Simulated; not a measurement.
# Pulling apart: C2, between Au (111) faces with pyramids, part 5 of 6

Aim: conductance and force as the electrodes are drawn apart.

DFT PBE, plane waves, PAW; relaxation of a junction, electrodes held but for their tips (the session's first sound run).

So far, conductance of the junction (G₀): step 3 (the open system, displacement 0 Å) 0.225; step 5 (displacement 0.3 Å) 0.219; step 7 (displacement 0.6 Å) 0.208; step 9 (displacement 0.9 Å) 0.189.

### Step 10. Relaxing the junction, displacement 1.3 Å

This step: DFT PBE, plane waves, PAW; relaxation of a junction, electrodes held but for their tips.

The electrodes are moved to a displacement of 1.3 Å, starting from the last relaxed geometry, with the added length put in thirds behind each tip atom and into one gap between the tips; the free atoms then relax.

The cell differs from the one that the last finished run ended in (c 27.458 → 27.858 Å).

input.yaml reads:

```yaml
crystal:
  lattice:
    - [8.8246926292, 0.0, 0.0]
    - [4.4123463146, 7.6424079975, 0.0]
    - [0.0, 0.0, 27.8577452817]
  atoms:
    - { symbol: Au, position: [0.722222222, 0.722222222, 0.0] }
    - { symbol: Au, position: [0.722222222, 0.055555556, 0.0] }
    - { symbol: Au, position: [0.722222222, 0.388888889, 0.0] }
    - { symbol: Au, position: [0.055555556, 0.722222222, 0.0] }
    - { symbol: Au, position: [0.055555556, 0.055555556, 0.0] }
    - { symbol: Au, position: [0.055555556, 0.388888889, 0.0] }
    - { symbol: Au, position: [0.388888889, 0.722222222, 0.0] }
    - { symbol: Au, position: [0.388888889, 0.055555556, 0.0] }
    - { symbol: Au, position: [0.388888889, 0.388888889, 0.0] }
    - { symbol: Au, position: [0.833333333, 0.833333333, 0.086215776] }
    - { symbol: Au, position: [0.833333333, 0.166666667, 0.086215776] }
    - { symbol: Au, position: [0.833333333, 0.5, 0.086215776] }
    - { symbol: Au, position: [0.166666667, 0.833333333, 0.086215776] }
    - { symbol: Au, position: [0.166666667, 0.166666667, 0.086215776] }
    - { symbol: Au, position: [0.166666667, 0.5, 0.086215776] }
    - { symbol: Au, position: [0.5, 0.833333333, 0.086215776] }
    - { symbol: Au, position: [0.5, 0.166666667, 0.086215776] }
    - { symbol: Au, position: [0.5, 0.5, 0.086215776] }
    - { symbol: Au, position: [0.944444444, 0.944444444, 0.172431552] }
    - { symbol: Au, position: [0.944444444, 0.277777778, 0.172431552] }
    - { symbol: Au, position: [0.944444444, 0.611111111, 0.172431552] }
    - { symbol: Au, position: [0.277777778, 0.944444444, 0.172431552] }
    - { symbol: Au, position: [0.277777778, 0.277777778, 0.172431552] }
    - { symbol: Au, position: [0.277777778, 0.611111111, 0.172431552] }
    - { symbol: Au, position: [0.611111111, 0.944444444, 0.172431552] }
    - { symbol: Au, position: [0.611111111, 0.277777778, 0.172431552] }
    - { symbol: Au, position: [0.611111111, 0.611111111, 0.172431552] }
    - { symbol: Au, position: [0.394378891, 0.394378891, 0.256710318] }
    - { symbol: Au, position: [0.711242218, 0.394378891, 0.256710318] }
    - { symbol: Au, position: [0.394378891, 0.711242218, 0.256710318] }
    - { symbol: Au, position: [0.5, 0.5, 0.359239881] }
    - { symbol: C, position: [0.5, 0.5, 0.431840431] }
    - { symbol: C, position: [0.5, 0.5, 0.481943794] }
    - { symbol: Au, position: [0.5, 0.5, 0.554544343] }
    - { symbol: Au, position: [0.605621109, 0.605621109, 0.657073906] }
    - { symbol: Au, position: [0.288757782, 0.605621109, 0.657073906] }
    - { symbol: Au, position: [0.605621109, 0.288757782, 0.657073906] }
    - { symbol: Au, position: [0.388888889, 0.388888889, 0.741352672] }
    - { symbol: Au, position: [0.388888889, 0.722222222, 0.741352672] }
    - { symbol: Au, position: [0.388888889, 0.055555556, 0.741352672] }
    - { symbol: Au, position: [0.722222222, 0.388888889, 0.741352672] }
    - { symbol: Au, position: [0.722222222, 0.722222222, 0.741352672] }
    - { symbol: Au, position: [0.722222222, 0.055555556, 0.741352672] }
    - { symbol: Au, position: [0.055555556, 0.388888889, 0.741352672] }
    - { symbol: Au, position: [0.055555556, 0.722222222, 0.741352672] }
    - { symbol: Au, position: [0.055555556, 0.055555556, 0.741352672] }
    - { symbol: Au, position: [0.5, 0.5, 0.827568448] }
    - { symbol: Au, position: [0.5, 0.833333333, 0.827568448] }
    - { symbol: Au, position: [0.5, 0.166666667, 0.827568448] }
    - { symbol: Au, position: [0.833333333, 0.5, 0.827568448] }
    - { symbol: Au, position: [0.833333333, 0.833333333, 0.827568448] }
    - { symbol: Au, position: [0.833333333, 0.166666667, 0.827568448] }
    - { symbol: Au, position: [0.166666667, 0.5, 0.827568448] }
    - { symbol: Au, position: [0.166666667, 0.833333333, 0.827568448] }
    - { symbol: Au, position: [0.166666667, 0.166666667, 0.827568448] }
    - { symbol: Au, position: [0.611111111, 0.611111111, 0.913784224] }
    - { symbol: Au, position: [0.611111111, 0.944444444, 0.913784224] }
    - { symbol: Au, position: [0.611111111, 0.277777778, 0.913784224] }
    - { symbol: Au, position: [0.944444444, 0.611111111, 0.913784224] }
    - { symbol: Au, position: [0.944444444, 0.944444444, 0.913784224] }
    - { symbol: Au, position: [0.944444444, 0.277777778, 0.913784224] }
    - { symbol: Au, position: [0.277777778, 0.611111111, 0.913784224] }
    - { symbol: Au, position: [0.277777778, 0.944444444, 0.913784224] }
    - { symbol: Au, position: [0.277777778, 0.277777778, 0.913784224] }
kpoints:
  mp_grid: { grid: [2, 2, 1] }
scf:
  occupations: { method: fermi_dirac, width: 0.1 }
hamiltonian:
  xc: pbe
relax:
  constraints:
    - { sites: [0, 1, 2, 3, 4, 5, 6, 7, 8, 9, 10, 11, 12, 13, 14, 15, 16, 17, 18, 19, 20, 21, 22, 23, 24, 25, 26, 37, 38, 39, 40, 41, 42, 43, 44, 45, 46, 47, 48, 49, 50, 51, 52, 53, 54, 55, 56, 57, 58, 59, 60, 61, 62, 63] }
  f_tol: 0.05
  max_steps: 45
```

On the command line:

```bash
$ dft run input.yaml --threads 16 --pin off --max-ram 61440MiB --backend cuda --events-out ev --progress --plain --runs-dir out --max-vram 78GiB
```

Numbers of over 12 decimals in the logs are rounded to 6 here.

What it wrote:

```text
[...]
Crystal: 64 atoms, lattice volume = 1878.779 Å³
Basis set: ecut = 420 eV, 36615 PW (Γ), exchange–correlation on 120×120×384 points (8 copies of the dense FFT grid, shifted against one another)
Bands: 712, of which v1, the nominal top of the filled ones, is band 593 counted from 1 (592 counted from 0)
Symmetry: 12 space group operations
[...]
k-points: 2 of 4
[...]
- { symbol: Au, position: [0.833333, 0.833333, 0.086216] }
    - { symbol: Au, position: [0.833333333, 0.166667, 0.086216] }
    - { symbol: Au, position: [0.833333, 0.500000, 0.086216] }
[...]
- { symbol: C, position: [0.5, 0.500000, 0.434312] }
    - { symbol: C, position: [0.5, 0.500000, 0.479472] }
[...]
- { symbol: Au, position: [0.944444, 0.277777778, 0.913784] }
    - { symbol: Au, position: [0.277777778, 0.611111, 0.913784] }
    - { symbol: Au, position: [0.277778, 0.944444, 0.913784] }
    - { symbol: Au, position: [0.277778, 0.277777778, 0.913784] }
[key lines of the parts left out:]
SCF converged after 3 iterations
```

The job ended after 6.4 s (1 × NVIDIA GB200 with 16 threads of Arm Neoverse V2, shared host; peak memory 1.6 GiB).

The largest force component on a free atom ends at 0.008 eV/Å, under the limit of 0.05. The apex atoms end 5.24 Å apart, and their nearest bridge atoms lie at 1.99 Å (Au–C) and 1.99 Å (Au–C).

### Step 11. Transmission between the leads, displacement 1.3 Å

This step: DFT PBE, plane waves, PAW; transmission of a junction between electrodes.

The transmission is computed for this geometry in the same way.

input.yaml reads:

```yaml
crystal:
  lattice:
    - [8.8246926292, 0.0, 0.0]
    - [4.4123463146, 7.6424079975, 0.0]
    - [0.0, 0.0, 27.8577452817]
  atoms:
    - { symbol: Au, position: [0.722222222, 0.722222222, 0.0] }
    - { symbol: Au, position: [0.722222222, 0.055555556, 0.0] }
    - { symbol: Au, position: [0.722222222, 0.388888889, 0.0] }
    - { symbol: Au, position: [0.055555556, 0.722222222, 0.0] }
    - { symbol: Au, position: [0.0555555557, 0.0555555557, 0.0] }
    - { symbol: Au, position: [0.0555555557, 0.3888888887, 0.0] }
    - { symbol: Au, position: [0.388888889, 0.722222222, 0.0] }
    - { symbol: Au, position: [0.3888888887, 0.0555555557, 0.0] }
    - { symbol: Au, position: [0.388888889, 0.388888889, 0.0] }
    - { symbol: Au, position: [0.8333333333, 0.8333333333, 0.086215776] }
    - { symbol: Au, position: [0.833333333, 0.166666667, 0.086215776] }
    - { symbol: Au, position: [0.833333333, 0.5, 0.086215776] }
    - { symbol: Au, position: [0.166666667, 0.833333333, 0.086215776] }
    - { symbol: Au, position: [0.1666666667, 0.1666666667, 0.086215776] }
    - { symbol: Au, position: [0.166666667, 0.5, 0.086215776] }
    - { symbol: Au, position: [0.5, 0.833333333, 0.086215776] }
    - { symbol: Au, position: [0.5, 0.166666667, 0.086215776] }
    - { symbol: Au, position: [0.5, 0.5, 0.086215776] }
    - { symbol: Au, position: [0.9444444443, 0.9444444443, 0.172431552] }
    - { symbol: Au, position: [0.944444444, 0.277777778, 0.172431552] }
    - { symbol: Au, position: [0.9444444443, 0.6111111113, 0.172431552] }
    - { symbol: Au, position: [0.277777778, 0.944444444, 0.172431552] }
    - { symbol: Au, position: [0.277777778, 0.277777778, 0.172431552] }
    - { symbol: Au, position: [0.277777778, 0.611111111, 0.172431552] }
    - { symbol: Au, position: [0.6111111113, 0.9444444443, 0.172431552] }
    - { symbol: Au, position: [0.611111111, 0.277777778, 0.172431552] }
    - { symbol: Au, position: [0.611111111, 0.611111111, 0.172431552] }
    - { symbol: Au, position: [0.3942723667, 0.3942723667, 0.2560946565] }
    - { symbol: Au, position: [0.7114552665, 0.3942723667, 0.2560946565] }
    - { symbol: Au, position: [0.3942723667, 0.7114552665, 0.2560946565] }
    - { symbol: Au, position: [0.5, 0.5, 0.3627706392] }
    - { symbol: C, position: [0.5, 0.5, 0.4343119803] }
    - { symbol: C, position: [0.5, 0.5, 0.4794722438] }
    - { symbol: Au, position: [0.5, 0.5, 0.5510135848] }
    - { symbol: Au, position: [0.6057276333, 0.6057276333, 0.6576895675] }
    - { symbol: Au, position: [0.2885447335, 0.6057276333, 0.6576895675] }
    - { symbol: Au, position: [0.6057276333, 0.2885447335, 0.6576895675] }
    - { symbol: Au, position: [0.388888889, 0.388888889, 0.741352672] }
    - { symbol: Au, position: [0.388888889, 0.722222222, 0.741352672] }
    - { symbol: Au, position: [0.3888888887, 0.0555555557, 0.741352672] }
    - { symbol: Au, position: [0.722222222, 0.388888889, 0.741352672] }
    - { symbol: Au, position: [0.722222222, 0.722222222, 0.741352672] }
    - { symbol: Au, position: [0.722222222, 0.055555556, 0.741352672] }
    - { symbol: Au, position: [0.0555555557, 0.3888888887, 0.741352672] }
    - { symbol: Au, position: [0.055555556, 0.722222222, 0.741352672] }
    - { symbol: Au, position: [0.0555555557, 0.0555555557, 0.741352672] }
    - { symbol: Au, position: [0.5, 0.5, 0.827568448] }
    - { symbol: Au, position: [0.5, 0.833333333, 0.827568448] }
    - { symbol: Au, position: [0.5, 0.166666667, 0.827568448] }
    - { symbol: Au, position: [0.833333333, 0.5, 0.827568448] }
    - { symbol: Au, position: [0.8333333333, 0.8333333333, 0.827568448] }
    - { symbol: Au, position: [0.833333333, 0.166666667, 0.827568448] }
    - { symbol: Au, position: [0.166666667, 0.5, 0.827568448] }
    - { symbol: Au, position: [0.166666667, 0.833333333, 0.827568448] }
    - { symbol: Au, position: [0.1666666667, 0.1666666667, 0.827568448] }
    - { symbol: Au, position: [0.611111111, 0.611111111, 0.913784224] }
    - { symbol: Au, position: [0.6111111113, 0.9444444443, 0.913784224] }
    - { symbol: Au, position: [0.611111111, 0.277777778, 0.913784224] }
    - { symbol: Au, position: [0.9444444443, 0.6111111113, 0.913784224] }
    - { symbol: Au, position: [0.9444444443, 0.9444444443, 0.913784224] }
    - { symbol: Au, position: [0.944444444, 0.277777778, 0.913784224] }
    - { symbol: Au, position: [0.277777778, 0.611111111, 0.913784224] }
    - { symbol: Au, position: [0.277777778, 0.944444444, 0.913784224] }
    - { symbol: Au, position: [0.277777778, 0.277777778, 0.913784224] }
kpoints:
  mp_grid: { grid: [4, 4, 1] }
scf:
  occupations: { method: fermi_dirac, width: 0.1 }
hamiltonian:
  xc: pbe
output:
  transmission:
    leads: [[55, 0]]
    e_range: [-0.42, 0.42]
    de: 0.035
    kmesh: [4, 4]
  write_potential: true
  write_density: true
  volumetric_format: npy
```

What it wrote:

```text
[...]
Crystal: 64 atoms, lattice volume = 1878.779 Å³
Basis set: ecut = 420 eV, 36615 PW (Γ)
Bands: 712, of which v1, the nominal top of the filled ones, is band 593 counted from 1 (592 counted from 0)
Symmetry: 12 space group operations
[...]
k-points: 4 of 16
[...]
transmission: 168 of 168 steps passed
[...]
SCF converged after 16 iterations
[...]
--- Transmission ---
  basis      : 595 plane waves across, 42 finite elements along
  points     : 4, standing for a mesh of 4 x 4
  on the GPU : 4 of these points
[...]
filled         : 1.1 meV under the level at which it is neutral
    channels       : 7.687500e0 a spin
[...]
junction   : crystal 0 to crystal 0, -0.50 to 24.95 Å
    transmission   : 1.449048e-1 a spin
[...]
resistance     : 6.0233e-2 Ω µm² beyond half of each lead's own
```

The job ended after 53 s (1 × NVIDIA GB200 with 16 threads; peak memory 7.1 GiB).

The conductance is 0.142 G₀. The conductance is 0.75 times that of the last run that gave one. The lead's Hamiltonian steps by 34.8 meV, which the program calls too much for a lead. The largest term of the program's error estimate is 190 %, from the k-mesh.

### Step 12. Relaxing the junction, displacement 1.8 Å

This step: DFT PBE, plane waves, PAW; relaxation of a junction, electrodes held but for their tips.

The electrodes are moved to a displacement of 1.8 Å, starting from the last relaxed geometry, with the added length put in thirds behind each tip atom and into one gap between the tips; the free atoms then relax.

The cell differs from the one that the last finished run ended in (c 27.858 → 28.358 Å).

input.yaml reads:

```yaml
crystal:
  lattice:
    - [8.8246926292, 0.0, 0.0]
    - [4.4123463146, 7.6424079975, 0.0]
    - [0.0, 0.0, 28.3577452817]
  atoms:
    - { symbol: Au, position: [0.722222222, 0.722222222, 0.0] }
    - { symbol: Au, position: [0.722222222, 0.055555556, 0.0] }
    - { symbol: Au, position: [0.722222222, 0.388888889, 0.0] }
    - { symbol: Au, position: [0.055555556, 0.722222222, 0.0] }
    - { symbol: Au, position: [0.055555556, 0.055555556, 0.0] }
    - { symbol: Au, position: [0.055555556, 0.388888889, 0.0] }
    - { symbol: Au, position: [0.388888889, 0.722222222, 0.0] }
    - { symbol: Au, position: [0.388888889, 0.055555556, 0.0] }
    - { symbol: Au, position: [0.388888889, 0.388888889, 0.0] }
    - { symbol: Au, position: [0.833333333, 0.833333333, 0.084695631] }
    - { symbol: Au, position: [0.833333333, 0.166666667, 0.084695631] }
    - { symbol: Au, position: [0.833333333, 0.5, 0.084695631] }
    - { symbol: Au, position: [0.166666667, 0.833333333, 0.084695631] }
    - { symbol: Au, position: [0.166666667, 0.166666667, 0.084695631] }
    - { symbol: Au, position: [0.166666667, 0.5, 0.084695631] }
    - { symbol: Au, position: [0.5, 0.833333333, 0.084695631] }
    - { symbol: Au, position: [0.5, 0.166666667, 0.084695631] }
    - { symbol: Au, position: [0.5, 0.5, 0.084695631] }
    - { symbol: Au, position: [0.944444444, 0.944444444, 0.169391262] }
    - { symbol: Au, position: [0.944444444, 0.277777778, 0.169391262] }
    - { symbol: Au, position: [0.944444444, 0.611111111, 0.169391262] }
    - { symbol: Au, position: [0.277777778, 0.944444444, 0.169391262] }
    - { symbol: Au, position: [0.277777778, 0.277777778, 0.169391262] }
    - { symbol: Au, position: [0.277777778, 0.611111111, 0.169391262] }
    - { symbol: Au, position: [0.611111111, 0.944444444, 0.169391262] }
    - { symbol: Au, position: [0.611111111, 0.277777778, 0.169391262] }
    - { symbol: Au, position: [0.611111111, 0.611111111, 0.169391262] }
    - { symbol: Au, position: [0.394272367, 0.394272367, 0.25157923] }
    - { symbol: Au, position: [0.711455267, 0.394272367, 0.25157923] }
    - { symbol: Au, position: [0.394272367, 0.711455267, 0.25157923] }
    - { symbol: Au, position: [0.5, 0.5, 0.362251605] }
    - { symbol: C, position: [0.5, 0.5, 0.432531538] }
    - { symbol: C, position: [0.5, 0.5, 0.482772831] }
    - { symbol: Au, position: [0.5, 0.5, 0.553052765] }
    - { symbol: Au, position: [0.605727633, 0.605727633, 0.66372514] }
    - { symbol: Au, position: [0.288544733, 0.605727633, 0.66372514] }
    - { symbol: Au, position: [0.605727633, 0.288544733, 0.66372514] }
    - { symbol: Au, position: [0.388888889, 0.388888889, 0.745913107] }
    - { symbol: Au, position: [0.388888889, 0.722222222, 0.745913107] }
    - { symbol: Au, position: [0.388888889, 0.055555556, 0.745913107] }
    - { symbol: Au, position: [0.722222222, 0.388888889, 0.745913107] }
    - { symbol: Au, position: [0.722222222, 0.722222222, 0.745913107] }
    - { symbol: Au, position: [0.722222222, 0.055555556, 0.745913107] }
    - { symbol: Au, position: [0.055555556, 0.388888889, 0.745913107] }
    - { symbol: Au, position: [0.055555556, 0.722222222, 0.745913107] }
    - { symbol: Au, position: [0.055555556, 0.055555556, 0.745913107] }
    - { symbol: Au, position: [0.5, 0.5, 0.830608738] }
    - { symbol: Au, position: [0.5, 0.833333333, 0.830608738] }
    - { symbol: Au, position: [0.5, 0.166666667, 0.830608738] }
    - { symbol: Au, position: [0.833333333, 0.5, 0.830608738] }
    - { symbol: Au, position: [0.833333333, 0.833333333, 0.830608738] }
    - { symbol: Au, position: [0.833333333, 0.166666667, 0.830608738] }
    - { symbol: Au, position: [0.166666667, 0.5, 0.830608738] }
    - { symbol: Au, position: [0.166666667, 0.833333333, 0.830608738] }
    - { symbol: Au, position: [0.166666667, 0.166666667, 0.830608738] }
    - { symbol: Au, position: [0.611111111, 0.611111111, 0.915304369] }
    - { symbol: Au, position: [0.611111111, 0.944444444, 0.915304369] }
    - { symbol: Au, position: [0.611111111, 0.277777778, 0.915304369] }
    - { symbol: Au, position: [0.944444444, 0.611111111, 0.915304369] }
    - { symbol: Au, position: [0.944444444, 0.944444444, 0.915304369] }
    - { symbol: Au, position: [0.944444444, 0.277777778, 0.915304369] }
    - { symbol: Au, position: [0.277777778, 0.611111111, 0.915304369] }
    - { symbol: Au, position: [0.277777778, 0.944444444, 0.915304369] }
    - { symbol: Au, position: [0.277777778, 0.277777778, 0.915304369] }
kpoints:
  mp_grid: { grid: [2, 2, 1] }
scf:
  occupations: { method: fermi_dirac, width: 0.1 }
hamiltonian:
  xc: pbe
relax:
  constraints:
    - { sites: [0, 1, 2, 3, 4, 5, 6, 7, 8, 9, 10, 11, 12, 13, 14, 15, 16, 17, 18, 19, 20, 21, 22, 23, 24, 25, 26, 37, 38, 39, 40, 41, 42, 43, 44, 45, 46, 47, 48, 49, 50, 51, 52, 53, 54, 55, 56, 57, 58, 59, 60, 61, 62, 63] }
  f_tol: 0.05
  max_steps: 45
```

What it wrote:

```text
[...]
Crystal: 64 atoms, lattice volume = 1912.500 Å³
Basis set: ecut = 420 eV, 37445 PW (Γ), exchange–correlation on 120×120×384 points (8 copies of the dense FFT grid, shifted against one another)
Bands: 712, of which v1, the nominal top of the filled ones, is band 593 counted from 1 (592 counted from 0)
Symmetry: 12 space group operations
[...]
k-points: 2 of 4
[...]
- { symbol: Au, position: [0.833333, 0.833333, 0.084696] }
    - { symbol: Au, position: [0.833333, 0.166666667, 0.084696] }
    - { symbol: Au, position: [0.833333, 0.500000, 0.084696] }
[...]
- { symbol: C, position: [0.500000, 0.500000, 0.435611] }
    - { symbol: C, position: [0.500000, 0.500000, 0.479694] }
[...]
- { symbol: Au, position: [0.944444, 0.277778, 0.915304] }
    - { symbol: Au, position: [0.277778, 0.611111111, 0.915304] }
    - { symbol: Au, position: [0.277778, 0.944444, 0.915304] }
    - { symbol: Au, position: [0.277778, 0.277778, 0.915304] }
[key lines of the parts left out:]
SCF converged after 6 iterations
```

Elapsed: 5.7 s, on 1 × NVIDIA GB200 with 16 threads; peak memory 1.6 GiB; 14 s of CPU time.

The largest force component on a free atom ends at 0.012 eV/Å, under the limit of 0.05. The apex atoms end 5.16 Å apart, and their nearest bridge atoms lie at 1.96 Å (Au–C) and 1.96 Å (Au–C).

### Step 13. Comparing the runs

Times are for 1 × NVIDIA GB200 with 16 threads of Arm Neoverse V2, shared host. The runs compared:

```tsv
no.	displacement (Å)	energy at zero smearing less the lowest (eV)	time	memory (GiB)
1	0	0	3.7 s	1.6
2	0.3	0.3847	4.4 s	1.6
3	0.6	0.8463	4.4 s	1.6
4	0.9	1.346	5.3 s	1.6
5	1.3	1.983	6.4 s	1.6
6	1.8	2.610	5.7 s	1.6
```

(Part 5 of 6 ends here.)

[Logs are printed without paths, hosts, clocks, repeated set-up lines and the standing remarks that a program may print on its own settings, such as how far it seeks lower states.]

[Hosts, paths, dates, database ids (printed as entryN), source tags and the programs' standing remarks are cut or masked in the printed files.]
